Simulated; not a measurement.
# Structural relaxation of random alloy of the zinc-blende GaAs-AlAs line, x = 0.75 (64 atoms)

Wanted: the relaxed structure of random alloy of the zinc-blende GaAs-AlAs line, x = 0.75 (64 atoms) and its electronic structure.

Program: an electronic-structure code. Level of theory: Kohn-Sham DFT, PBE, PAW (set soft_2), plane waves. Results are calculated unless marked as measured.

Most raw output is cut from this account.

### Step 1. The structure

The cell holds 64 atoms: 8 Ga, 32 As and 24 Al. Its edges and angles: a = 11.470 Å, b = 11.470 Å, c = 11.470 Å, α = 90.0°, β = 90.0°, γ = 90.0°. It derives from GaAs (zinc-blende GaAs-AlAs) and AlAs, repeated 2×2×2. Zinc-blende GaAs-AlAs: 64 atoms, 24 of 32 Ga sites given to Al at random, cell and internal coordinates interpolated linearly between the end members (Vegard's rule); not relaxed, displaced by a Gaussian of 0.02 Å. Lattice constants are starting values near those of PBE.

Limits known from the start: The host structure and its lattice constant were typed by rule, without a check against the phase diagram. Only the Γ point is sampled in the main run, in a cell whose shortest periodic width is 11 Å.

### Step 2. Single point at the start

A single point comes first, to see the forces before anything moves.

input.yaml reads:

```yaml
crystal:
  lattice:
    - [11.47, 0.0, 0.0]
    - [0.0, 11.47, 0.0]
    - [0.0, 0.0, 11.47]
  atoms:
    - { symbol: Ga, position: [0.00283, 0.99893, 0.99908] }
    - { symbol: As, position: [0.12313, 0.12651, 0.12099] }
    - { symbol: Al, position: [0.00304, 0.24867, 0.25056] }
    - { symbol: As, position: [0.12457, 0.37755, 0.37141] }
    - { symbol: Al, position: [0.24944, 0.99933, 0.25198] }
    - { symbol: As, position: [0.37308, 0.1247, 0.37347] }
    - { symbol: Ga, position: [0.25007, 0.25102, 0.99808] }
    - { symbol: As, position: [0.377, 0.37657, 0.12588] }
[... 52 atom lines left out ...]
    - { symbol: Al, position: [0.74778, 0.50055, 0.75088] }
    - { symbol: As, position: [0.87725, 0.62481, 0.87392] }
    - { symbol: Al, position: [0.75098, 0.75042, 0.50049] }
    - { symbol: As, position: [0.87487, 0.87702, 0.62564] }
kpoints:
  mp_grid: { grid: [1, 1, 1] }
hamiltonian:
  xc: pbe
scf:
  occupations: { method: fermi_dirac, width: 0.025 }
output:
  forces: true
```

On the command line:

```console
$ dft run input.yaml --threads 4 --pin off --max-ram 8192MiB --backend cpu --events-out ev --progress --plain --runs-dir out
```

The job ended after 85 s (4 threads of Intel Xeon at 2.50GHz (Skylake/Cascade Lake), shared host; peak memory 1.9 GiB).

Read from the output:

```yaml
free_energy: -198584.7641 eV
free_energy_per_atom: -3102.8869 eV/atom
scf_cycles: 8
r_m_s_force_component: 0.2182 eV/Å
longest_force: 0.8075 eV/Å
fermi_energy: 7.068 eV
```

The r.m.s. force component of 0.22 eV/Å sets the starting point.

Length of the force by element:

| element | coordination | atoms | mean length of the force (eV/Å) | spread | least | most |
| --- | --- | --- | --- | --- | --- | --- |
| Al | all | 24 | 0.314 | 0.162 | 0.082 | 0.756 |
| As | all | 32 | 0.366 | 0.170 | 0.130 | 0.807 |
| Ga | all | 8 | 0.304 | 0.154 | 0.0922 | 0.532 |

### Step 3. Cell and atoms relaxed

The cell is relaxed with the atoms, since the starting lattice needn't suit this functional.

input.yaml, as its differences from that of step 2:

```diff
@@ -15 +15,5 @@
   forces: true
+relax:
+  f_tol: 0.04
+  max_steps: 150
+  cell: {}
```

Wall time 5.8 min (4 threads); peak memory 2 GiB.

Step by step:

```
step  energy less that of the first step (eV)  largest force component (eV/Å)  pressure (GPa)  volume (Å³)
   1                                   0.0000                          0.5366            0.16      1509.00
   2                                  -0.2992                          0.1442            0.09      1509.50
   3                                  -0.3208                          0.0058            0.02      1510.84
  4*                                  -0.3208                          0.0058            0.03      1510.84
```

Relaxation steps marked * repeat the geometry before them on a plane-wave basis chosen anew for their cell, so energy and pressure can jump there.

```csv
cell as run,before,after,change
a (Å),11.470,11.475,+0.0 %
b (Å),11.470,11.474,+0.0 %
c (Å),11.470,11.475,+0.0 %
volume (Å³/atom),23.58,23.61,+0.1 %
```

The atoms that moved most (Å, as changes of fractional coordinates times the final cell):

```csv
atom,dx,dy,dz,length
As2,0.023,-0.013,0.056,0.062
As42,-0.037,0.041,-0.025,0.061
Al57,-0.040,0.040,0.013,0.058
Ga51,0.010,0.051,-0.019,0.055
As58,-0.016,-0.050,0.005,0.052
Al23,-0.020,-0.028,-0.039,0.052
As4,0.007,-0.027,0.042,0.051
As16,0.018,-0.006,-0.047,0.051
```

The relaxation changed the energy by -5.01 meV/atom, and atoms moved by 0.031 Å r.m.s., 0.062 Å at most.

### Step 4. Local order after relaxation

Bonds before and after, by the cutoffs listed below:

| pair | bonds before | bonds after | mean before (Å) | mean after (Å) | spread before (Å) | spread after (Å) |
| --- | --- | --- | --- | --- | --- | --- |
| As-Al | 96 | 96 | 2.483 | 2.482 | 0.027 | 0.001 |
| As-Ga | 32 | 32 | 2.487 | 2.491 | 0.026 | 0.001 |

Density 3.96 g/cm³, 23.61 Å³ an atom.

Pair distribution functions g(r), in bins of 0.2 Å:

```csv
r (Å),total,As-As,As-Al,As-Ga,Al-Al,Al-Ga,Ga-Ga
2.40,6.15,0.00,12.25,12.25,0.00,0.00,0.00
2.60,0.00,0.00,0.00,0.00,0.00,0.00,0.00
2.80,0.00,0.00,0.00,0.00,0.00,0.00,0.00
3.00,0.00,0.00,0.00,0.00,0.00,0.00,0.00
3.20,0.00,0.00,0.00,0.00,0.00,0.00,0.00
3.40,0.00,0.00,0.00,0.00,0.00,0.00,0.00
3.60,0.00,0.00,0.00,0.00,0.00,0.00,0.00
3.80,0.00,0.00,0.00,0.00,0.00,0.00,0.00
4.00,6.80,13.60,0.00,0.00,13.35,14.35,11.30
4.20,0.00,0.00,0.00,0.00,0.00,0.00,0.00
4.40,0.00,0.00,0.00,0.00,0.00,0.00,0.00
4.60,0.00,0.00,0.00,0.00,0.00,0.00,0.00
4.80,4.96,0.00,9.90,9.90,0.00,0.00,0.00
5.00,0.00,0.00,0.00,0.00,0.00,0.00,0.00
5.20,0.00,0.00,0.00,0.00,0.00,0.00,0.00
5.40,0.00,0.00,0.00,0.00,0.00,0.00,0.00
5.60,0.00,0.00,0.00,0.00,0.00,0.00,0.00
5.80,1.72,3.44,0.00,0.00,3.44,3.44,3.44
6.00,0.00,0.00,0.00,0.00,0.00,0.00,0.00
6.20,2.88,0.00,5.75,5.75,0.00,0.00,0.00
6.40,0.00,0.00,0.00,0.00,0.00,0.00,0.00
6.60,0.00,0.00,0.00,0.00,0.00,0.00,0.00
6.80,0.00,0.00,0.00,0.00,0.00,0.00,0.00
7.00,4.57,9.15,0.00,0.00,9.20,8.90,9.90
7.20,0.00,0.00,0.00,0.00,0.00,0.00,0.00
7.40,2.70,0.00,5.40,5.40,0.00,0.00,0.00
7.60,0.00,0.00,0.00,0.00,0.00,0.00,0.00
7.80,0.00,0.00,0.00,0.00,0.00,0.00,0.00
```

Bonds by pair of elements; cutoffs follow the first minimum of g(r), held within bounds set by covalent radii, and pairs that aren't listed don't count as bonded:

```csv
pair A-B,cutoff (Å),bonds,mean length (Å),spread (Å),shortest (Å),B about A,A about B
As-Al,2.88,96,2.48,0.001,2.48,3,4
As-Ga,2.88,32,2.49,0.001,2.49,1,4
```

How many atoms have how many bonded neighbours:

```csv
element,mean,4
Al,4,24
As,4,32
Ga,4,8
```

Bond angles, per cent of each kind in bins of 5°:

```
angle (°)  As-Al-As  Al-As-Al  Al-As-Ga  As-Ga-As  Ga-As-Ga
  105–110     100.0     100.0     100.0     100.0     100.0
```

Bond angles (no mean is given where the spread exceeds 20°):

| angle | count | mean (°) | spread (°) |
| --- | --- | --- | --- |
| As-Al-As | 144 | 110 | 0.1 |
| Al-As-Al | 106 | 110 | 0.1 |
| Al-As-Ga | 76 | 109 | 0.1 |
| As-Ga-As | 48 | 110 | 0.1 |
| Ga-As-Ga | 10 | 109 | 0 |

Rings of the network by King's shortest-path rule, up to 12 atoms, one path for each pair of neighbours; H, halogens, alkali and alkaline-earth atoms are left out, and the last column divides by all other atoms, bonded or not:

```csv
ring size (atoms),rings,per network atom
6,128,2
```

Counting bonds as in the table, all Al atoms have 4, all As atoms have 4 and all Ga atoms have 4 bonded neighbours. The As-Al-As angle averages 110° with a spread of 0.1°. All rings counted have 6 atoms.

### Step 5. Single point at the relaxed geometry

One more single point at the end of the walk gives the fuller output and checks the residual forces.

input.yaml reads:

```yaml
crystal:
  lattice:
    - [11.47516, -0.00044, 0.00054]
    - [-0.00044, 11.47411, -0.00051]
    - [0.00054, -0.00051, 11.47471]
  atoms:
    - { symbol: Ga, position: [0.00017, 0.00029, 9.0e-05] }
    - { symbol: As, position: [0.12511, 0.12535, 0.12591] }
    - { symbol: Al, position: [0.99996, 0.25052, 0.25015] }
    - { symbol: As, position: [0.12514, 0.37517, 0.37511] }
    [... 54 atom lines left out ...]
    - { symbol: Al, position: [0.50047, 0.75028, 0.74984] }
    - { symbol: As, position: [0.62513, 0.8752, 0.87499] }
    - { symbol: Al, position: [0.75024, 0.50031, 0.74999] }
    - { symbol: As, position: [0.87508, 0.62522, 0.87498] }
    - { symbol: Al, position: [0.75005, 0.75007, 0.50016] }
    - { symbol: As, position: [0.87457, 0.87483, 0.62546] }
kpoints:
  mp_grid: { grid: [1, 1, 1] }
hamiltonian:
  xc: pbe
scf:
  occupations: { method: fermi_dirac, width: 0.025 }
output:
  forces: true
  stress: true
  populations: true
  dos:
    method: { smearing: { sigma: 0.08 } }
    de: 0.05
    projected: { site_lists: { Al: [Al], As: [As], Ga: [Ga] } }
  eigenvalues: true
  write_density: true
  write_potential: true
  volumetric_format: npy
```

Elapsed: 2.5 min, on 4 threads; peak memory 2 GiB.

Numbers from this run:

| Quantity | Value |
| --- | --- |
| free energy | -198585.0849 eV |
| free energy per atom | -3102.8920 eV/atom |
| SCF cycles | 8 |
| pressure | 0.02533 GPa |
| r.m.s. force component | 0.00179 eV/Å |
| longest force | 0.00691 eV/Å |
| Fermi energy | 7.046 eV |
| gap (highest filled to lowest empty level) | 1.282 eV |
| spilling of the projection | 0.002341 |

Löwdin charges by element (they lack the spilled electrons, 0.024 e an atom on average):

```
element  coordination  atoms  mean charge (e)  spread   least    most
     Al           all     24            0.411  0.0011   0.409   0.413
     As           all     32           -0.283   0.065  -0.366  -0.201
     Ga           all      8            0.093   0.001  0.0917  0.0946
```

Charge against the make-up of the first shell:

| Al neighbours of As | atoms | mean charge (e) |
| --- | --- | --- |
| 2 | 10 | -0.201 |
| 3 | 12 | -0.284 |
| 4 | 10 | -0.366 |

States in the cell by windows of 1 eV, zero at the Fermi level; the larger projections on atomic orbitals stand beside the total:

```
from (eV)  to (eV)  total  As p  Al p  Al s  Ga p  As s
      -10       -7    0.0   0.0   0.0   0.0   0.0   0.0
       -7       -6   17.8   8.5   1.1   2.7   0.3   0.3
       -6       -5   32.2  16.5   1.9   9.8   0.7   1.9
       -5       -4    6.1   3.3   0.1   1.2   0.0   1.0
       -4       -3   54.0  32.3  12.7   2.7   4.3   1.2
       -3       -2   26.1  17.9   6.0   0.0   2.0   0.0
       -2       -1   49.9  37.3   8.6   0.0   3.5   0.0
       -1        0    6.0   5.3   0.3   0.0   0.2   0.0
        0        1   12.7   0.6   4.2   1.7   1.0   3.0
        1        2   21.3   3.7   5.9   4.6   1.8   1.6
        2        3   32.9   6.6   8.8   5.7   2.6   3.3
        3        4   32.6   7.3  13.6   0.7   4.2   0.4
```

Between -26 and -10 eV lie 144 more states.

The stored curve holds about 336 of the 656 electrons; the rest, give or take the few that broadening carries across the Fermi level, lie in deeper levels below its range.

The levels nearest the highest filled one (over half full), pooled over k-points and spins:

```csv
level less the highest filled one (eV),occupation
-0.847,2
-0.844,2
-0.840,2
-0.0031,2
-0.0011,2
0,2
1.28,0
1.49,0
1.49,0
1.49,0
1.52,0
1.62,0
```

Electrostatic potential energy in the ac plane at fractional y = 0.000, with atoms of Ga and Al within 0.2 Å of it. With pseudopotentials it is smooth inside the atoms' cores, unlike the true potential.

Ten even steps from '0' (-15 eV) to '9' (11 eV), each cell a mean:
```
00379999999986234237999999998610
24789999999997533468999999999853
88899999999999888889999999999988
99999886678999999999987667889999
99999730015899999999873222589999
99998500002799999999851463279999
99998610003799999999852342379999
99999853247899999999985334689999
99999988888999999999998888899999
67899999999998766788999999999886
01589999999987322258999999998730
00279999999985146327999999998500
00379999999986234237999999998610
24789999999997533468999999999853
88899999999999888889999999999988
99999876678899999999987667889999
99998732225899999999873222589999
99998514632799999999851463279999
99998623423799999999862342379999
99999853346899999999985334689999
99999988888999999999998888899999
67899999999998766788999999999886
01589999999987322258999999998730
00279999999985146327999999998500
```
Columns run along a (11.5 Å; values clipped at the 3rd and 97th percentile), rows up along c (11.5 Å). Atoms in or near the plane, at fractional coordinates: Ga at (0.00, 0.00), Al at (0.25, 0.25), Ga at (0.00, 0.50), Ga at (0.25, 0.75), Al at (0.50, 0.00), Al at (0.75, 0.25), Al at (0.50, 0.50), Al at (0.75, 0.75).

Valence density in the ac plane at fractional y = 0.000, with atoms of Ga and Al within 0.2 Å of it. It is the smooth field of the valence electrons, not physical close to the nuclei.

Ten steps, logarithmic in the rise over the least value, from '_' (0 e/Å³) to '@' (32 e/Å³), each cell a mean:
```
%%++::..__________________________________________________..--##
::....____________________________________________________....::
________________________________________________________________
____________........____________________________________________
__________..::====--..__________________________________________
__________..==%%@@**::..________________________________________
__________..--##%%++::__________________________________________
__________....::::....__________________________________________
________________________________________________________________
....________________________________________________________....
++--..____________________________________________________..::==
@@**::..__________________________________________________..==%%
%%++::..__________________________________________________..--##
::....____________________________________________________....::
________________________________________________________________
________________________________________________________________
________________________________________________________________
________________________________________________________________
________________________________________________________________
________________________________________________________________
________________________________________________________________
....________________________________________________________....
++--..____________________________________________________..::==
@@**::..__________________________________________________..==%%
```
Columns run along a (11.5 Å), rows up along c (11.5 Å). Atoms in or near the plane, at fractional coordinates: Ga at (0.00, 0.00), Al at (0.25, 0.25), Ga at (0.00, 0.50), Ga at (0.25, 0.75), Al at (0.50, 0.00), Al at (0.75, 0.25), Al at (0.50, 0.50), Al at (0.75, 0.75).

Mean Löwdin charges: Al +0.41, As -0.28, Ga +0.09 e. Charges this small depend on the projection, at times even in sign. The charge on As changes by -0.082 e for each Al neighbour that takes the place of another kind, on average. The largest share in the top eV of filled states is As p (78 % of the projected weight), and in the lowest eV of empty states Al p (27 % of the projected weight).

The surroundings of Ga13, one of the 8 Ga atoms, nearest first, numbered as they follow in the input and with coordinates relative to it.

```csv
atom,x,y,z,distance (Å),bonds,Löwdin charge (e)
Ga13,0.00,0.00,0.00,0.00,4,0.09
As28,-1.43,-1.44,1.43,2.49,4,-0.20
As10,-1.43,1.44,-1.44,2.49,4,-0.20
As14,1.44,1.43,1.43,2.49,4,-0.20
As32,1.44,-1.44,-1.44,2.49,4,-0.28
Ga7,0.00,2.87,2.87,4.06,4,0.09
Ga1,-2.87,0.00,2.87,4.06,4,0.09
Al31,0.00,-2.87,-2.87,4.06,4,0.41
Al41,2.87,0.00,-2.87,4.06,4,0.41
Al43,2.87,2.87,0.00,4.06,4,0.41
```

The column of bonds counts only the pairs As-Al within 2.88 Å, As-Ga within 2.88 Å; other neighbours, such as metal atoms beside each other in a compound, aren't counted, and periodic images can show an atom twice.

### Step 6. K-mesh 2×2×2

Large cells are often run on few k-points; this run checks whether the reference had enough.

input.yaml, as its differences from that of step 5:

```diff
@@ -8,3 +8,3 @@
 kpoints:
-  mp_grid: { grid: [1, 1, 1] }
+  mp_grid: { grid: [2, 2, 2] }
 hamiltonian:
@@ -22,4 +22 @@
   eigenvalues: true
-  write_density: true
-  write_potential: true
-  volumetric_format: npy
```

It took 16 min on 4 threads; peak memory 6.4 GiB.

The program notes that it cut back its work space to fit the memory limit.

Geometry and reference: those of the single point at the relaxed geometry.

Forces differ from those of the single point at the relaxed geometry by 2.7 meV/Å r.m.s.; the energy by -68 meV/atom, the pressure by -0.19 GPa and the gap by +0.012 eV. It took 16 min and 8 cycles; the reference's time can't be set against it, since the two runs asked for unlike analyses.

### Step 7. Functional HSE06

HSE06 mixes in a quarter of exact exchange at short range, which counters self-interaction, at a higher cost.

This step: Kohn-Sham DFT, HSE06, PAW (set soft_2), plane waves.

input.yaml, as its differences from that of step 6:

```diff
@@ -8,5 +8,5 @@
 kpoints:
-  mp_grid: { grid: [2, 2, 2] }
+  mp_grid: { grid: [1, 1, 1] }
 hamiltonian:
-  xc: pbe
+  xc: hse06
 scf:
```

Elapsed: 32 min, on 4 threads; peak memory 4.5 GiB.

The program notes that the exchange threshold is loose for the stress and the SCF threshold is loose for the stress.

Geometry and reference: those of the single point at the relaxed geometry.

Forces differ from those of the single point at the relaxed geometry by 13 meV/Å r.m.s.; the pressure by -1.8 GPa and the gap by +0.85 eV. It took 32 min and 23 cycles; the reference's time can't be set against it, since the two runs asked for unlike analyses.

Numbers from this run:

| Property | Result |
| --- | --- |
| free energy | -198640.5663 eV |
| free energy per atom | -3103.7588 eV/atom |
| SCF cycles | 23 |
| pressure | -1.794 GPa |
| r.m.s. force component | 0.01324 eV/Å |
| longest force | 0.04381 eV/Å |
| Fermi energy | 7.005 eV |
| gap (highest filled to lowest empty level) | 2.136 eV |
| spilling of the projection | 0.002491 |

[end of part 1 of 2]

[Logs are printed without paths, hosts, clocks, repeated set-up lines and the standing remarks that a program may print on its own settings, such as how far it seeks lower states.]

[Hosts, paths, dates, database ids (printed as entryN), source tags and the programs' standing remarks are cut or masked in the printed files.]
